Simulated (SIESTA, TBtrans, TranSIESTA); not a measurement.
# Transport through Rh(111) with the stacking steps -, first of a series, part 4 of 4

How does the conductance change along a series of junctions, the first being Rh(111) with the stacking steps -? The current runs along the third cell vector; the first and last atoms are layers of the leads.

SIESTA 5.4.2, TranSIESTA 5.4.2 and TBtrans 5.4.2; PBE, numerical atomic orbitals (DZP), PseudoDojo norm-conserving files converted to PSML; Green functions with half-infinite leads (the session's first sound run).

So far, transmission at the Fermi level: step 4 (T(E) at 0 V, 14 atoms, case reversed stacking steps 1) 1.50; step 8 (15 atoms, case reversed stacking steps 3) 1.44; step 10 (17 atoms, case reversed stacking steps 4) 1.48; step 12 (19 atoms, case reversed stacking steps 5) 1.45; step 14 (20 atoms, case reversed stacking steps 7) 1.47.

## Step 15: Self-consistent junction, 0 V, 22 atoms, case reversed stacking steps 8

This step: PBE, numerical atomic orbitals (DZP), PseudoDojo norm-conserving files converted to PSML; open system by non-equilibrium Green functions (TranSIESTA 5.4.2).

System of this step: Rh(111) with the stacking steps - - - - - - - -. The cell holds 22 atoms: 22 Rh. Its edges and angles: a = 2.708 Å, b = 2.708 Å, c = 48.648 Å, α = 90.0°, β = 90.0°, γ = 60.0°. Regions: left electrode layer, 3 atoms (3 Rh); scattering region, 16 atoms (16 Rh); right electrode layer, 3 atoms (3 Rh). The structure's axis is c.

Changed here: reversed stacking steps 8.

Input file DEV.fdf:

```
SystemLabel DEV
NumberOfAtoms 22
NumberOfSpecies 1
%block ChemicalSpeciesLabel
  1 45 Rh
%endblock ChemicalSpeciesLabel
LatticeConstant 1.0 Ang
%block LatticeVectors
  2.708219 0.000000 0.000000
  1.354109 2.345386 0.000000
  0.000000 0.000000 48.647534
%endblock LatticeVectors
AtomicCoordinatesFormat Ang
%block AtomicCoordinatesAndAtomicSpecies
  0.000000 0.000000 1.105626 1
  1.354109 0.781795 3.316877 1
  2.708219 1.563591 5.528129 1
  0.000000 0.000000 7.739380 1
  1.354109 0.781795 9.950632 1
  2.708219 1.563591 12.161883 1
  1.354109 0.781795 14.373135 1
  0.000000 0.000000 16.584386 1
  2.708219 1.563591 18.795638 1
  1.354109 0.781795 21.006890 1
  0.000000 0.000000 23.218141 1
  2.708219 1.563591 25.429393 1
  1.354109 0.781795 27.640644 1
  0.000000 0.000000 29.851896 1
  1.354109 0.781795 32.063147 1
  2.708219 1.563591 34.274399 1
  0.000000 0.000000 36.485650 1
  1.354109 0.781795 38.696902 1
  2.708219 1.563591 40.908153 1
  0.000000 0.000000 43.119405 1
  1.354109 0.781795 45.330656 1
  2.708219 1.563591 47.541908 1
%endblock AtomicCoordinatesAndAtomicSpecies
XC.Functional GGA
XC.Authors PBE
PAO.BasisSize DZP
PAO.EnergyShift 0.01 Ry
PAO.SplitNorm 0.15
Mesh.Cutoff 300 Ry
ElectronicTemperature 300 K
Spin non-polarized
MaxSCFIterations 200
SCF.MustConverge true
SCF.DM.Tolerance 0.002
SCF.H.Tolerance 0.03 eV
TS.SCF.DM.Tolerance 0.0001
TS.SCF.H.Tolerance 2.205e-04 Ry
SCF.Mixer.Method Pulay
SCF.Mixer.Weight 0.05
SCF.Mixer.History 10
WriteMullikenPop 1
%block kgrid.MonkhorstPack
  10 0 0 0.0
  0 10 0 0.0
  0 0 2 0.0
%endblock kgrid.MonkhorstPack
%block TS.Elecs
  Left
  Right
%endblock TS.Elecs
%block TS.Elec.Left
  HS ELEC.TSHS
  DM-init bulk
  chemical-potential Left
  semi-inf-direction -A3
  electrode-position 1
  bulk true
  Eta 0.0001 eV
  Out-of-core true
  tbt.Out-of-core false
%endblock TS.Elec.Left
%block TS.Elec.Right
  HS ELEC.TSHS
  DM-init bulk
  chemical-potential Right
  semi-inf-direction +A3
  electrode-position end -1
  bulk true
  Eta 0.0001 eV
  Out-of-core true
  tbt.Out-of-core false
%endblock TS.Elec.Right
%block TS.ChemPots
  Left
  Right
%endblock TS.ChemPots
%block TS.ChemPot.Left
  mu V/2
  contour.eq
    begin
      C-Left
      T-Left
    end
%endblock TS.ChemPot.Left
%block TS.Contour.C-Left
  part circle
  from -100.0 eV + V/2 to -10 kT + V/2
  points 40
  method g-legendre
%endblock TS.Contour.C-Left
%block TS.Contour.T-Left
  part tail
  from prev to inf
  points 10
  method g-fermi
%endblock TS.Contour.T-Left
%block TS.ChemPot.Right
  mu -V/2
  contour.eq
    begin
      C-Right
      T-Right
    end
%endblock TS.ChemPot.Right
%block TS.Contour.C-Right
  part circle
  from -100.0 eV - V/2 to -10 kT - V/2
  points 40
  method g-legendre
%endblock TS.Contour.C-Right
%block TS.Contour.T-Right
  part tail
  from prev to inf
  points 10
  method g-fermi
%endblock TS.Contour.T-Right
TS.Elecs.Neglect.Principal true
TS.Contours.Eq.Pole 2.5 eV
%block TS.Contours.nEq
  neq
%endblock TS.Contours.nEq
%block TS.Contour.nEq.neq
  part line
  from -|V|/2 - 5 kT to |V|/2 + 5 kT
  delta 0.02 eV
  method mid-rule
%endblock TS.Contour.nEq.neq
Diag.ParallelOverK true
SaveElectrostaticPotential true
DM.UseSaveDM true
SolutionMethod transiesta
TS.Voltage 0 eV
TS.SCF.dQ.Converge false
TS.Contours.nEq.Eta 0.005 eV
```

Command:

```
> OMP_NUM_THREADS=1 mpirun -n 4 siesta DEV.fdf > s6.scf0.out
```

Log:

```text
[...]
initatomlists: Number of atoms, orbitals, and projectors:     22   418   396
siesta: k-grid: Number of k-points = 116
ts: Voltage                                         =    0.0000 Volts
Attempting to read DM, EDM from TSDE file... Failed...
Attempting to read DM from file... Failed...
InitMesh: MESH = 30 x 30 x 512 = 460800
[...]
iscf     Eharris(eV)        E_KS(eV)     FreeEng(eV)     dDmax    Ef(eV) dHmax(eV)
[...]
ts-scf:   93   -77666.373997   -77666.376768   -77666.376768  0.000129 -4.403613  0.008951
[...]
ts-scf:   95   -77666.384763   -77666.382405   -77666.382405  0.000078 -4.403613  0.003794
ts-q:   271.492    50.493     0.509    50.493     0.507  0.111E-02
ts-scf:   96   -77666.387314   -77666.384835   -77666.384835  0.000026 -4.403613  0.000713
[...]
SCF Convergence by DM+H criterion
max |DM_out - DM_in|         :     0.0000264894
max |H_out - H_in|      (eV) :     0.0007126404
     Q(TS) - Q(dev)          :     0.0011068853
SCF cycle converged after 96 iterations
Total charge                  [Q]  :    374.00111
Excess charge                [dQ]  :  1.10689E-03
siesta:         Total =  -70194.542454
siesta:         Fermi =      -4.403613
Job completed
```

It took 24 min on 4 MPI ranks of Intel Xeon Platinum 8375C at 2.90GHz (Ice Lake), shared host; peak memory 1.2 GiB.

The open region is not held to a fixed charge; it ends 0.0011 electron over neutrality, which is small.

## Step 16: T(E) at 0 V, 22 atoms, case reversed stacking steps 8

This step: PBE, numerical atomic orbitals (DZP), PseudoDojo norm-conserving files converted to PSML; open system by non-equilibrium Green functions (TBtrans 5.4.2).

Input file TBT.fdf:

```
TS.Voltage 0 eV
%block TBT.k
  18 0 0 0.0
  0 18 0 0.0
  0 0 1 0.0
%endblock TBT.k
%block TBT.Contour.line
  from -1.02 eV to 1.02 eV
  delta 0.04 eV
  method mid-rule
%endblock TBT.Contour.line
TBT.T.Bulk true
TBT.DOS.Gf true
TBT.T.Eig 0
TBT.Elecs.Eta 0.0001 eV
%include DEV.fdf
```

Command:

```
> OMP_NUM_THREADS=1 mpirun -n 4 tbtrans TBT.fdf > s6.tbt0.out
```

Log:

```text
[set-up: chosen lines alone; mixer, timer, moment and ruler lines and repeats of a warning are left out throughout]
                           *  WELCOME TO TBtrans  *
reinit: Reading from file TBT.fdf
reinit: System Label: DEV
tbt: Number of transport k-points = 164
tbt: Electronic temperature (reference)             =  300.0000 K
tbt: No applied bias
tbt:           >> Electrodes <<
tbt: >> Left
tbt:   Chemical shift                               =    0.000000 eV
tbt:   Electronic temperature                       =  300.000000 K
[...]
tbt:   Electronic temperature                       =  300.000000 K
tbt:   Electrode self-energy imaginary Eta          =  0.1000E-03 eV
ts:              >> TBtrans contour <<
 Left principal cell is perfect!
 Right principal cell is perfect!
Region (16): [A]-device
  [ 4 -- 19 ]
  [ 1 -- 3 ]
  [ 4 -- 6 ]
  [ 20 -- 22 ]
  [ 17 -- 19 ]
Region (6): [TRI] device region
tbt: [memory] sum of electrode and sparse: 8.107 MB
tbt: Estimated file size of DEV.TBT.nc: 13.443 MB
[...]
Currents (ensure entire Fermi function window):
Left -> Right, V [V] / I [A]:  0.00000     V /  0.00000     A
Left -> Right, V [V] / P [W]:  0.00000     V /  0.00000     W
```

Run time: 78 s. Hardware: 4 MPI ranks; peak memory 0.22 GiB.

One spin. The transmission by energy, zero at the Fermi level:

| energy (eV) | transmission |
| --- | --- |
| -1.000 | 1.23 |
| -0.920 | 1.18 |
| -0.880 | 1.15 |
| -0.800 | 1.19 |
| -0.720 | 1.17 |
| -0.640 | 1.17 |
| -0.600 | 1.22 |
| -0.520 | 1.30 |
| -0.440 | 1.41 |
| -0.360 | 1.36 |
| -0.320 | 1.39 |
| -0.240 | 1.36 |
| -0.160 | 1.33 |
| -0.120 | 1.34 |
| -0.040 | 1.41 |
| 0.000 | 1.44 |
| 0.040 | 1.49 |
| 0.120 | 1.64 |
| 0.160 | 1.60 |
| 0.200 | 1.64 |
| 0.240 | 1.52 |
| 0.320 | 1.42 |
| 0.360 | 1.36 |
| 0.440 | 1.15 |
| 0.520 | 0.946 |
| 0.600 | 0.740 |
| 0.640 | 0.580 |
| 0.720 | 0.573 |
| 0.800 | 0.456 |
| 0.880 | 0.455 |
| 0.920 | 0.464 |
| 1.000 | 0.509 |

The conductance is 1.45 G0, 3.4 % under that of the case reversed stacking steps 1. By hand: Mott's formula S = −(π²k²T/3e) d ln T/dE has the factor 7.33 µV/K × eV at 300 K; T(−0.05 eV) = 1.401 and T(+0.05 eV) = 1.513 give a slope of 0.767 per eV and S ≈ -5.62 µV/K, against -5.70 from the full integral. Per area that is a resistance of 5.6e-4 Ω µm², or 0.115 fΩ m² once the contact resistance of the lead's 1.822 channels (thermal mean) is taken off.

## Step 17: Comparing the runs

The series side by side:

| case | conductance (G₀) |
| --- | --- |
| reversed stacking steps 1 | 1.503 |
| reversed stacking steps 2 | 1.574 |
| reversed stacking steps 3 | 1.438 |
| reversed stacking steps 4 | 1.501 |
| reversed stacking steps 5 | 1.487 |
| reversed stacking steps 7 | 1.454 |
| reversed stacking steps 8 | 1.452 |

The runs together. The transmission by energy, zero at the Fermi level:

| energy (eV) | reversed stacking steps 1 | reversed stacking steps 2 | reversed stacking steps 3 | reversed stacking steps 5 | reversed stacking steps 7 | reversed stacking steps 8 |
| --- | --- | --- | --- | --- | --- | --- |
| -1.000 | 1.31 | 1.36 | 1.19 | 1.16 | 1.14 | 1.23 |
| -0.920 | 1.36 | 1.42 | 1.24 | 1.27 | 1.22 | 1.18 |
| -0.800 | 1.36 | 1.31 | 1.22 | 1.23 | 1.15 | 1.19 |
| -0.680 | 1.28 | 1.31 | 1.26 | 1.24 | 1.19 | 1.16 |
| -0.600 | 1.30 | 1.32 | 1.30 | 1.28 | 1.26 | 1.22 |
| -0.520 | 1.41 | 1.42 | 1.41 | 1.35 | 1.30 | 1.30 |
| -0.440 | 1.47 | 1.49 | 1.52 | 1.35 | 1.38 | 1.41 |
| -0.400 | 1.42 | 1.48 | 1.47 | 1.34 | 1.41 | 1.42 |
| -0.280 | 1.35 | 1.44 | 1.42 | 1.36 | 1.35 | 1.35 |
| -0.200 | 1.32 | 1.45 | 1.41 | 1.39 | 1.38 | 1.37 |
| -0.120 | 1.38 | 1.51 | 1.35 | 1.41 | 1.38 | 1.34 |
| 0.000 | 1.50 | 1.55 | 1.44 | 1.45 | 1.47 | 1.44 |
| 0.120 | 1.60 | 1.72 | 1.54 | 1.66 | 1.58 | 1.64 |
| 0.200 | 1.62 | 1.69 | 1.54 | 1.66 | 1.62 | 1.64 |
| 0.280 | 1.58 | 1.58 | 1.50 | 1.53 | 1.57 | 1.53 |
| 0.400 | 1.18 | 1.29 | 1.30 | 1.29 | 1.23 | 1.27 |
| 0.520 | 0.939 | 0.995 | 1.02 | 1.04 | 0.999 | 0.946 |
| 0.600 | 0.759 | 0.853 | 0.777 | 0.783 | 0.756 | 0.740 |
| 0.680 | 0.629 | 0.720 | 0.662 | 0.602 | 0.607 | 0.545 |
| 0.800 | 0.486 | 0.545 | 0.477 | 0.471 | 0.462 | 0.456 |
| 0.920 | 0.517 | 0.479 | 0.473 | 0.459 | 0.455 | 0.464 |
| 1.000 | 0.510 | 0.534 | 0.501 | 0.505 | 0.534 | 0.509 |

## Step 18: Trend over the series

This step: conductance over a series of junctions (SIESTA post-processed).

The members are gathered to read the trend.

The conductance by reversed stacking steps:

| reversed stacking steps | conductance (G0 = 2e²/h, a cell) |
| --- | --- |
| 1.00 | 1.50 |
| 2.00 | 1.57 |
| 3.00 | 1.44 |
| 4.00 | 1.50 |
| 5.00 | 1.49 |
| 7.00 | 1.45 |
| 8.00 | 1.45 |

## Step 19: Results

* conductance, reversed stacking steps 1: 1.50 G₀
* conductance, reversed stacking steps 8: 1.45 G₀

**Reading.** The conductance goes from 1.50 to 1.45 G0 as the reversed stacking steps goes from 1 to 8, not monotonically: its largest value, 1.57 G0, lies at 2 and its least, 1.44 G0, at 3. In the case reversed stacking steps 1 the junction passes 83 % of what the lead's channels allow. The geometry stands as built, unrelaxed. The transverse mesh and the energy step were not refined, so the conductance is not shown to be converged. TranSIESTA warns that the electrodes have fewer than the 20 k-points along the current that it recommends. Of the session's 22 records, 6 are not shown: repeated electrode runs and relaxations, cycles of the same form as earlier ones, some side tests of settings, or summaries that rest on unsound runs.

[Logs are printed without paths, hosts, clocks, repeated set-up lines and the standing remarks that a program may print on its own settings, such as how far it seeks lower states.]

[Hosts, paths, dates, database ids (printed as entryN), source tags and the programs' standing remarks are cut or masked in the printed files.]

[The hand estimate by Mott's formula is printed only where it lies within 25 % of the full integral.]
